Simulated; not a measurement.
# Simulated STM of Al(110)-(3x1)-Tl surface alloy, part 2 of 3

Wanted: filled- and empty-state images of Al(110)-(3x1)-Tl surface alloy.

Plane-wave DFT, LDA, built-in PAW (the session's first sound run).

So far, work function, upper face (eV): step 2 (relaxing the slab) 4.13.

## (3) Images and spectra

This step: plane-wave DFT, LDA, built-in PAW; Tersoff-Hamann images.

In the Tersoff-Hamann model the current follows the density of the states between the Fermi level and the bias, at the tip's place. That density is a faint tail, so the mesh is dense, empty bands are added and converged tightly, and narrow windows give the spectrum.

The input, input.yaml:

```yaml
crystal:
  lattice:
    - [4.05, 0.0, 0.0]
    - [0.0, 8.5913473914, 0.0]
    - [0.0, 0.0, 23.4115649276]
  atoms:
    - { symbol: Al, position: [0.0, 1.7e-09, 0.3630684248] }
    - { symbol: Al, position: [0.0, 0.3333333317, 0.3630684248] }
    - { symbol: Al, position: [0.0, 0.6666666667, 0.3630684248] }
    - { symbol: Al, position: [0.5, 0.1666666667, 0.42423013] }
    - { symbol: Al, position: [0.5, 0.5000000017, 0.42423013] }
    - { symbol: Al, position: [0.5, 0.8333333317, 0.42423013] }
    - { symbol: Al, position: [0.0, -0.001611264, 0.4804628444] }
    - { symbol: Al, position: [0.0, 0.3349445973, 0.4804628444] }
    - { symbol: Al, position: [0.0, 0.6666666667, 0.4838179304] }
    - { symbol: Al, position: [0.5, 0.1666666667, 0.5398980194] }
    - { symbol: Al, position: [0.5, 0.4981028165, 0.5419143719] }
    - { symbol: Al, position: [0.5, 0.8352305168, 0.5419143719] }
    - { symbol: Al, position: [0.0, 0.0088111689, 0.5956277411] }
    - { symbol: Al, position: [0.0, 0.3245221644, 0.5956277411] }
    - { symbol: Tl, position: [0.0, 0.6666666667, 0.622227739] }
kpoints:
  mp_grid: { grid: [16, 8, 1] }
hamiltonian:
  xc: lda
scf:
  occupations: { method: fermi_dirac, width: 0.05 }
  convergence: { dr2_threshold: 1.0e-09 }
  n_extra_bands: 30
efield:
  axis: 3
  dipole_correction: true
  ramp_position: 0.97
  ramp_width: 0.06
output:
  band_densities:
    - { e_range: [-0.05, 0] }
    - { e_range: [-0.4, 0] }
    - { e_range: [-1.2, 0] }
    - { e_range: [0, 0.05] }
    - { e_range: [0, 0.4] }
    - { e_range: [0, 1.2] }
    - { e_range: [-2.0, -1.8] }
    - { e_range: [-1.8, -1.6] }
    - { e_range: [-1.6, -1.4] }
    - { e_range: [-1.4, -1.2] }
    - { e_range: [-1.2, -1.0] }
    - { e_range: [-1.0, -0.8] }
    - { e_range: [-0.8, -0.6] }
    - { e_range: [-0.6, -0.4] }
    - { e_range: [-0.4, -0.2] }
    - { e_range: [-0.2, 0.0] }
    - { e_range: [0.0, 0.2] }
    - { e_range: [0.2, 0.4] }
    - { e_range: [0.4, 0.6] }
    - { e_range: [0.6, 0.8] }
    - { e_range: [0.8, 1.0] }
    - { e_range: [1.0, 1.2] }
    - { e_range: [1.2, 1.4] }
    - { e_range: [1.4, 1.6] }
    - { e_range: [1.6, 1.8] }
    - { e_range: [1.8, 2.0] }
  band_residual_tolerance: 0.0001
  dos: { projected: true, e_range: [-5, 4] }
  write_potential: true
  write_density: true
  volumetric_format: npy
```

Command:

```console
dft run input.yaml --threads 2 --pin off --max-ram 3072MiB --backend cpu --events-out ev --progress --plain --runs-dir out
```

Numbers of over 12 decimals in the logs are rounded to 6 here.

The program printed:

```text
[...]
Crystal: 15 atoms, lattice volume = 814.604 Å³
Basis set: ecut = 420 eV, 15939 PW (Γ)
Bands: 58, of which v1, the nominal top of the filled ones, is band 28 counted from 1 (27 counted from 0)
Symmetry: 4 space group operations
[...]
k-points: 45 of 128
[...]
SCF iter   1: F=—  HF=-18322.167576 eV  |F-HF|=—  |Δ(HF+E_count)|=         —  Δρ=2.30e-3  dr2=1.63e-1  ethr=1.77e-3  p=0.004 e·Å  D=8.19e-4 V/Å  ΔV_dip=-0.02 eV  dr2_dipole=3.49e-2  V_vac-E_F(+/−)=4.13/4.15 eV  ⟨swp⟩=7.8  Hψ=13617  notcnv=0  defer=596
[...]
SCF iter   8: F=-18322.150673 eV  HF=-18322.150673 eV  |F-HF|=2.53e-9  |Δ(HF+E_count)|=   2.57e-8  Δρ=2.59e-7  dr2=6.19e-10  ethr=1.82e-12  p=0.013 e·Å  D=2.78e-3 V/Å  ΔV_dip=-0.07 eV  dr2_dipole=4.00e-12  V_vac-E_F(+/−)=4.08/4.14 eV  ⟨swp⟩=29.4  Hψ=22896  notcnv=0
SCF 1 converged in 8 iterations: F = -18322.150673 eV  dr2 = 6.19e-10
[...]
SCF converged after 8 iterations
Free energy (F): -18322.150673 eV
[...]
Internal energy: -18322.109081 eV  (E = F + TS)
E sigma→0 (E₀):  -18322.129877 eV
Entropy (-TS):   -0.041592 eV (-2.773 meV/atom)
Fermi energy:    -0.195528 eV
Dipole field:    D = 0.002779 V/Å  (p = 0.012509 e·Å, saw-weighted, corrected)
Work function:   Φ+ = 4.0767 eV   Φ− = 4.1418 eV
[...]
--- Band table (eV; the first three rows and the last of 45) ---
  k-point 0: bands = [... 24 lower, -0.8420, -0.7892, -0.6678, 0.4097, 0.5476, 0.6114, 0.8518, 0.8979, ... 26 higher]
  k-point 1: bands = [... 24 lower, -0.8570, -0.3491, -0.1289, 0.1359, 0.2457, 0.5662, 0.6585, 0.6999, ... 26 higher]
  k-point 2: bands = [... 24 lower, -0.5637, -0.4667, -0.1626, 0.1199, 0.2636, 0.2901, 0.7224, 0.8742, ... 26 higher]
  k-point 44: bands = [... 24 lower, -1.7882, -1.7505, -1.4127, -0.8165, -0.0916, 0.2027, 0.4604, 0.6982, ... 26 higher]
--- Band densities, each state counted as filled ---
  window                                       electrons  max residual (eV)  cut levels
  e_range: [-0.05, 0]                           0.078125             4.8e-6           0
  e_range: [-0.4, 0]                            2.281250             4.8e-6           0
  e_range: [-1.2, 0]                            7.578125             5.0e-6           0
  e_range: [0, 0.05]                            0.375000             1.3e-5           0
  e_range: [0, 0.4]                             2.703125             4.3e-5           0
  e_range: [0, 1.2]                             9.234375             4.3e-5           0
  e_range: [-2, -1.8]                           1.125000             2.3e-6           0
  e_range: [-1.8, -1.6]                         1.468750             2.6e-6           0
  e_range: [-1.6, -1.4]                         0.812500             2.8e-6           0
  e_range: [-1.4, -1.2]                         1.156250             2.8e-6           0
  e_range: [-1.2, -1]                           1.390625             3.0e-6           0
  e_range: [-1, -0.8]                           1.328125             3.0e-6           0
  e_range: [-0.8, -0.6]                         1.250000             3.3e-6           0
  e_range: [-0.6, -0.4]                         1.328125             5.0e-6           0
  e_range: [-0.4, -0.2]                         1.359375             3.9e-6           0
  e_range: [-0.2, 0]                            0.921875             4.8e-6           0
  e_range: [0, 0.2]                             1.312500             4.3e-5           0
  e_range: [0.2, 0.4]                           1.390625             4.0e-5           0
  e_range: [0.4, 0.6]                           2.062500             4.2e-5           0
  e_range: [0.6, 0.8]                           1.265625             3.4e-5           0
  e_range: [0.8, 1]                             1.906250             3.4e-5           0
  e_range: [1, 1.2]                             1.296875             3.1e-5           0
  e_range: [1.2, 1.4]                           1.531250             2.8e-5           0
  e_range: [1.4, 1.6]                           1.500000             3.4e-5           0
  e_range: [1.6, 1.8]                           1.906250             3.3e-5           0
  e_range: [1.8, 2]                             1.453125             3.3e-5           0
```

The job ended after 4.9 min (2 threads of Arm Neoverse N1, shared host; peak memory 2.5 GiB).

In the SCF lines HF is the Harris–Foulkes energy and dr2 the Hartree energy of the density residual, in eV; the loop may stop once dr2 is under the threshold and the program's other checks hold. Hψ counts applications of the Hamiltonian.

This step gave:

| Property | Result |
| --- | --- |
| energy at zero smearing | -18322.1299 eV |
| work function, upper face | 4.077 eV |
| work function, lower face | 4.142 eV |
| dipole along the normal | 0.01251 e·Å |
| decay constant at -0.05 V | 1.156 Å⁻¹ |
| decay constant at -0.4 V | 1.137 Å⁻¹ |
| decay constant at -1.2 V | 1.143 Å⁻¹ |
| decay constant at +0.05 V | 1.171 Å⁻¹ |
| decay constant at +0.4 V | 1.078 Å⁻¹ |
| decay constant at +1.2 V | 1.053 Å⁻¹ |
| step between the vacuum levels | -0.06505 eV |

Tip height over the top atom over a1 and a2. Constant current at the density 1.723e-06 e/Å^3, sample bias +0.05 V.

Values in Å, 12 rows by 16 columns, each cell a mean:
```
3.33 3.32 3.29 3.24 3.18 3.11 3.05 3.00 2.98 3.02 3.08 3.15 3.21 3.27 3.30 3.33
3.61 3.60 3.57 3.53 3.48 3.43 3.37 3.34 3.33 3.35 3.40 3.45 3.51 3.55 3.59 3.61
3.88 3.87 3.85 3.81 3.77 3.72 3.67 3.64 3.63 3.65 3.69 3.74 3.79 3.83 3.86 3.88
4.00 3.99 3.97 3.93 3.89 3.84 3.80 3.77 3.76 3.78 3.82 3.86 3.91 3.95 3.98 3.99
3.97 3.96 3.93 3.90 3.86 3.81 3.76 3.73 3.73 3.75 3.78 3.83 3.88 3.92 3.95 3.96
3.79 3.78 3.76 3.72 3.67 3.62 3.58 3.54 3.54 3.56 3.60 3.65 3.70 3.74 3.77 3.79
3.49 3.47 3.45 3.40 3.35 3.29 3.23 3.19 3.18 3.21 3.26 3.32 3.38 3.43 3.46 3.48
3.24 3.23 3.20 3.15 3.09 3.01 2.94 2.89 2.88 2.91 2.98 3.05 3.12 3.17 3.21 3.23
2.95 2.94 2.92 2.88 2.83 2.78 2.72 2.69 2.68 2.70 2.75 2.80 2.85 2.90 2.93 2.95
2.45 2.46 2.48 2.50 2.51 2.52 2.53 2.53 2.53 2.53 2.52 2.52 2.51 2.49 2.47 2.45
2.68 2.67 2.67 2.65 2.64 2.62 2.60 2.58 2.58 2.59 2.60 2.63 2.64 2.66 2.67 2.68
3.08 3.07 3.04 3.00 2.94 2.87 2.81 2.76 2.75 2.78 2.84 2.91 2.97 3.02 3.06 3.08
```
Columns: a1 from 0 to 0.967; rows upwards: a2 from 0 to 0.967.

Tip height over the top atom over a1 and a2. Constant current at the density 3.676e-05 e/Å^3, sample bias +0.4 V.

Ten even steps from '_' (3.14 Å) to '@' (3.83 Å), each cell a mean:
```
----------------::::::::::::::::::::::::::::::--------------
==============----------------------------------============
++++++++++++++++++==========================++++++++++++++++
########**************++++++++++++++++++**************######
%%%%%%%%%%%%############**************############%%%%%%%%%%
@@@@@@@@@@@@%%%%%%%%%%##################%%%%%%%%%%@@@@@@@@@@
@@@@@@@@@@@@@@@@@@%%%%%%%%%%%%%%%%%%%%%%%%%%@@@@@@@@@@@@@@@@
@@@@@@@@@@@@@@@@@@%%%%%%%%%%%%%%%%%%%%%%%%%%@@@@@@@@@@@@@@@@
@@@@@@@@@@@@%%%%%%%%%%##################%%%%%%%%%%@@@@@@@@@@
%%%%%%%%%%%%############**************############%%%%%%%%%%
########**************++++++++++++++++++**************######
++++++++++++++++==============================++++++++++++++
==============----------------------------------============
----------------::::::::::::::::::::::::::::::--------------
::::::::::::::::::..........................::::::::::::::::
::::::......................______......................::::
..............__________________________________............
____________________________________________________________
____________________________________________________________
..............__________________________________............
::::::......................______......................::::
::::::::::::::::::::......................::::::::::::::::::
```
Columns: a1 from 0 to 0.967; rows upwards: a2 from 0 to 0.967.

Tip height over the top atom over a1 and a2. Constant current at the density 1.595e-04 e/Å^3, sample bias +1.2 V.

Ten even steps from '_' (3.12 Å) to '@' (3.84 Å), each cell a mean:
```
============--------::::::::::::::::::::::--------==========
++++++++++========--------::::::::::--------========++++++++
**********++++++++======--------------======++++++++********
############******++++++++==========++++++++******##########
%%%%%%%%%%%%######********++++++++++********######%%%%%%%%%%
@@@@@@@@@@%%%%%%%%######**************######%%%%%%%%@@@@@@@@
@@@@@@@@@@@@@@%%%%%%########******########%%%%%%@@@@@@@@@@@@
@@@@@@@@@@@@@@%%%%%%########******########%%%%%%@@@@@@@@@@@@
@@@@@@@@@@%%%%%%########**************########%%%%%%@@@@@@@@
%%%%%%%%%%%%######******++++++++++++++******######%%%%%%%%%%
############******++++++++==========++++++++******##########
********++++++++========--------------========++++++++******
++++++++++========--------::::::::::--------========++++++++
============--------::::::::::::::::::::::--------==========
======----------::::::..................::::::----------====
----------::::::::........__________........::::::::--------
----::::::::::........__________________........::::::::::--
::::::::::::........______________________........::::::::::
::::::::::::........______________________........::::::::::
----::::::::::::......__________________......::::::::::::--
------------::::::..........______..........::::::----------
======----------::::::..................::::::----------====
```
Columns: a1 from 0 to 0.967; rows upwards: a2 from 0 to 0.967.

Tip height over the top atom over a1 and a2. Constant current at the density 5.235e-05 e/Å^3, sample bias -1.2 V.

Ten even steps from '0' (3.18 Å) to '9' (3.81 Å), each cell a mean:
```
444443332221111111112223334444
555444433322211111222333444455
666555544433322222333444555566
777766665554443334445556666777
888887776665555555556667778888
999998887776666666667778889999
999999988877666666677888999999
999999988877666666677888999999
999988887776666566667778888999
888887776665555555556667778888
777766665544443334444556666777
555555544333222222233344555555
554444433322211111222333444445
444443332221111111112223334444
443333322211100000111222333334
333333222111000000011122233333
333332221110000000001112223333
333322221110000000001112222333
333322221110000000001112222333
333332221110000000001112223333
333333222111000000011122233333
443333322211100000111222333334
```
Columns: a1 from 0 to 0.967; rows upwards: a2 from 0 to 0.967.

Density over a1 and a2. Constant height 3.5 Å over the top atom, sample bias -0.4 V.

Values in units of 1e-5 e/Å³, 12 rows by 16 columns, each cell a mean:
```
1.4 1.4 1.3 1.3 1.2 1.1 1.0 1.0 1.0 1.0 1.1 1.1 1.2 1.3 1.4 1.4
1.3 1.3 1.3 1.2 1.1 1.0 0.9 0.9 0.9 0.9 0.9 1.0 1.1 1.2 1.3 1.3
1.5 1.5 1.4 1.3 1.2 1.1 1.0 0.9 0.9 0.9 1.0 1.1 1.2 1.4 1.5 1.5
1.8 1.7 1.6 1.5 1.3 1.2 1.1 1.0 1.0 1.0 1.1 1.3 1.4 1.6 1.7 1.8
1.7 1.7 1.6 1.4 1.3 1.1 1.0 1.0 0.9 1.0 1.1 1.2 1.4 1.5 1.6 1.7
1.4 1.4 1.3 1.2 1.1 1.0 0.9 0.9 0.9 0.9 1.0 1.1 1.2 1.3 1.4 1.4
1.4 1.3 1.3 1.2 1.1 1.0 1.0 0.9 0.9 0.9 1.0 1.1 1.1 1.2 1.3 1.3
1.5 1.5 1.4 1.3 1.2 1.2 1.1 1.1 1.0 1.1 1.1 1.2 1.3 1.4 1.4 1.5
1.6 1.6 1.5 1.5 1.4 1.3 1.2 1.2 1.2 1.2 1.2 1.3 1.4 1.5 1.6 1.6
1.7 1.6 1.6 1.5 1.4 1.3 1.3 1.2 1.2 1.2 1.3 1.4 1.4 1.5 1.6 1.7
1.7 1.6 1.6 1.5 1.4 1.3 1.2 1.2 1.2 1.2 1.3 1.4 1.4 1.5 1.6 1.7
1.6 1.6 1.5 1.4 1.3 1.3 1.2 1.1 1.1 1.2 1.2 1.3 1.4 1.5 1.5 1.6
```
Columns: a1 from 0 to 0.967; rows upwards: a2 from 0 to 0.967.

Local density of states 4 A over the top atom against energy, zero at the Fermi level; values in e/(Å³ eV):

| energy (eV) | mean over the cell | over Tl (atom 15) | over Al (atom 13) |
| --- | --- | --- | --- |
| -1.90 | 2.8e-6 | 7.0e-6 | 2.0e-6 |
| -1.70 | 3.6e-6 | 8.1e-6 | 3.7e-6 |
| -1.50 | 2.1e-6 | 6.8e-6 | 1.5e-6 |
| -1.30 | 4.8e-6 | 1.3e-5 | 3.8e-6 |
| -1.10 | 1.0e-5 | 2.9e-5 | 5.0e-6 |
| -0.90 | 1.2e-5 | 3.4e-5 | 6.8e-6 |
| -0.70 | 1.8e-5 | 2.7e-5 | 1.9e-5 |
| -0.50 | 2.3e-5 | 5.0e-5 | 1.6e-5 |
| -0.30 | 1.7e-5 | 2.0e-5 | 2.1e-5 |
| -0.10 | 3.4e-6 | 5.7e-6 | 3.4e-6 |
| -0.03 | 3.4e-7 | 9.9e-7 | 3.2e-8 |
| 0.03 | 1.1e-5 | 3.6e-5 | 4.4e-6 |
| 0.10 | 1.8e-5 | 4.0e-5 | 1.2e-5 |
| 0.30 | 4.5e-5 | 8.4e-5 | 3.3e-5 |
| 0.50 | 8.2e-5 | 1.6e-4 | 6.3e-5 |
| 0.70 | 3.7e-5 | 8.1e-5 | 3.0e-5 |
| 0.90 | 5.8e-5 | 1.1e-4 | 5.8e-5 |
| 1.10 | 3.9e-5 | 8.3e-5 | 3.8e-5 |
| 1.30 | 4.0e-5 | 6.6e-5 | 4.3e-5 |
| 1.50 | 6.1e-5 | 1.2e-4 | 4.1e-5 |
| 1.70 | 1.1e-4 | 2.4e-4 | 6.9e-5 |
| 1.90 | 1.0e-4 | 2.4e-4 | 6.2e-5 |

States from -1.2 to 0 eV. Table of planar mean of the window's density by height over the top atom:

| height over the top atom (Å) | planar mean of the window's density (e/Å³) |
| --- | --- |
| 1.50 | 0.00386 |
| 1.75 | 0.00237 |
| 2.00 | 0.00143 |
| 2.25 | 8.4e-4 |
| 2.50 | 4.9e-4 |
| 2.75 | 2.8e-4 |
| 3.00 | 1.6e-4 |
| 3.25 | 9.2e-5 |
| 3.50 | 5.2e-5 |
| 3.75 | 3.0e-5 |
| 4.00 | 1.7e-5 |
| 4.25 | 9.4e-6 |
| 4.50 | 5.3e-6 |
| 4.75 | 3.0e-6 |
| 5.00 | 1.7e-6 |
| 5.25 | 9.4e-7 |
| 5.50 | 5.3e-7 |
| 5.75 | 3.0e-7 |
| 6.00 | 1.7e-7 |
| 6.25 | 9.5e-8 |
| 6.50 | 5.4e-8 |
| 6.75 | 3.1e-8 |
| 7.00 | 1.8e-8 |

Projected DOS per atom over height of the atomic layer and energy from the Fermi level. Layers: Al3 Al3 Al3 Al3 Al2 Tl from below.

Ten even steps from '0' (0.18 states/eV) to '9' (0.84 states/eV), each cell a mean:
```
644568
634459
645457
443446
532347
644567
532353
633365
834369
422244
422252
422243
523345
412243
422343
532344
332332
322322
321223
111110
111100
232222
```
Columns: height of the atomic layer (Å) from 8.5 to 14.6 (not evenly spaced); rows upwards: energy from the Fermi level (eV) from -4.97 to 3.92.

Band density in the cb plane at fractional x = 0.000, with atoms of Al and Tl within 0.2 Å of it.

Ten steps, logarithmic in the rise over the least value, from '0' (-0.11 × 1e-4 Å⁻³) to '9' (5.51 × 1e-4 Å⁻³), each cell a mean:
```
22234456888885433455544443222222222222222222
22234567888887544455655432222222222222222222
22234577888877665556665432222222222222222222
22234567777776677766654332222222222222222222
22233567777667788876654333222222222222222222
22234566766566789887642013332222222222222222
22234445665456689987647734432222222222222222
22234444554445679987569963433222222222222222
22234445665556689987646614432222222222222222
22234567766666789877642023332222222222222222
22233567777666788776654332222222222222222222
22234567777776666666655432222222222222222222
22234577888887655556665432222222222222222222
22234567888886544455555442222222222222222222
22234456888885444455444443222222222222222222
22234445778874456666444443222222222222222222
22223445666665567777644332222222222222222222
22223344444555677777754322222222222222222222
22222222233234677777653222222222222222222222
22222233333334677777654222222222222222222222
22223344555555677777654322222222222222222222
22223445667765567777644432222222222222222222
22234445788874455666444443222222222222222222
```
Columns run along c (16.0 Å, from fractional 0.27 to 0.95 of the cell), rows up along b (8.6 Å). Atoms in or near the plane, at fractional coordinates: Al at (0.36, 0.00), Al at (0.36, 0.33), Al at (0.36, 0.67), Al at (0.48, 0.00), Al at (0.48, 0.33), Al at (0.48, 0.67), Al at (0.60, 0.01), Al at (0.60, 0.32), Tl at (0.62, 0.67).

(Continued in part 3 of 3.)

[Logs are printed without paths, hosts, clocks, repeated set-up lines and the standing remarks that a program may print on its own settings, such as how far it seeks lower states.]

[Hosts, paths, dates, database ids (printed as entryN), source tags and the programs' standing remarks are cut or masked in the printed files.]
